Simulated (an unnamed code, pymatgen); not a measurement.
# From a powder pattern to the unit cell

Radiation: Cu Kα1 X-rays, λ = 1.54056 Å. One phase. Its formula is KAl3. Its calculated density is 2.32 g/cm³.

Calculated pattern (pymatgen): kinematic powder X-ray diffraction, neutral independent atoms without anomalous dispersion, Lorentz-polarisation factor of an unpolarised beam without monochromator, no thermal factor. Listed are lines of intensity 2 or more between 10° and 85°, the first 20.

| 2θ (°) | I |
| --- | --- |
| 17.364 | 5.8 |
| 26.174 | 12.9 |
| 33.165 | 28.2 |
| 34.340 | 7.6 |
| 35.144 | 18.3 |
| 37.671 | 100.0 |
| 42.730 | 8.2 |
| 49.095 | 15.2 |
| 53.855 | 2.5 |
| 56.477 | 10.4 |
| 59.249 | 18.5 |
| 64.727 | 8.1 |
| 65.873 | 4.5 |
| 69.610 | 2.9 |
| 70.791 | 12.5 |
| 72.372 | 13.2 |
| 73.810 | 3.1 |
| 76.911 | 2.3 |
| 80.438 | 3.2 |
| 83.804 | 6.3 |

**Task.** Index the lines, give the cell and say what the absences tell of the space group.

The lines index on hexagonal axes, where 1/d² = 4(h² + hk + k²)/(3a²) + l²/c². Least squares over the listed lines gives 4/(3a²) = 0.137274 and 1/c² = 0.009601 Å⁻².

| 2θ (°) | 1/d² obs | hkl | 1/d² calc |
| --- | --- | --- | --- |
| 17.364 | 0.03840 | 002 | 0.03840 |
| 26.174 | 0.08641 | 003 | 0.08641 |
| 33.165 | 0.13728 | 100 | 0.13727 |
| 34.340 | 0.14688 | 101 | 0.14688 |
| 35.144 | 0.15362 | 004 | 0.15362 |
| 37.671 | 0.17568 | 102 | 0.17568 |
| 42.730 | 0.22369 | 103 | 0.22369 |
| 49.095 | 0.29089 | 104 | 0.29089 |
| 53.855 | 0.34565 | 006 | 0.34564 |
| 56.477 | 0.37730 | 105 | 0.37730 |
| 59.249 | 0.41182 | 110 | 0.41182 |
| 64.727 | 0.48292 | 106 | 0.48292 |
| 65.873 | 0.49824 | 113 | 0.49823 |
| 69.610 | 0.54910 | 200 | 0.54910 |
| 70.791 | 0.56544 | 114 | 0.56544 |
| 72.372 | 0.58750 | 202 | 0.58750 |
| 73.810 | 0.60774 | 107 | 0.60773 |
| 76.911 | 0.65186 | 115 | 0.65185 |
| 80.438 | 0.70271 | 204 | 0.70272 |
| 83.804 | 0.75175 | 108 | 0.75175 |

Cell: a = 3.1166 Å, c = 10.2056 Å; volume 85.8 Å³.

In the true structure no condition holds for general hkl: the lattice is primitive. The space group sets no further condition on zones or rows. Absences alone leave P3, P-3, P312, P321, P3m1, P31m, P-31m, P-3m1, P6, P-6, P6/m, P622, P6mm, P-6m2, P-62m and P6/mmm; intensities must choose among them.

Z = ρV/(1.6605 M) = 2.32 × 85.8/(1.6605 × 120.04) = 1.00, so Z = 1.

The pattern was computed from this structure, KAl₃, P-6m2 (no. 187):

| site | atom | x | y | z |
| --- | --- | --- | --- | --- |
| 1a | K | 0 | 0 | 0 |
| 2i | Al | 2/3 | 1/3 | 0.7079 |
| 1b | Al | 0 | 0 | 1/2 |

The structure is made up (other elements in a known structure type) and was relaxed with DFT (r2SCAN) in that symmetry; it need not be stable.

Run times and hardware (KAl3), all on 4 threads of Arm Neoverse N1, shared host:

| program | run | level | atoms | k-mesh | cutoff | wall time |
| --- | --- | --- | --- | --- | --- | --- |
| pymatgen | X-ray powder pattern | – | – | – | – | 2.1 s |
| unnamed code | cell relaxation | r2SCAN | 4 | 9×9×3 | 500 eV | 34 s |

[A formula made up here can match a known compound.]
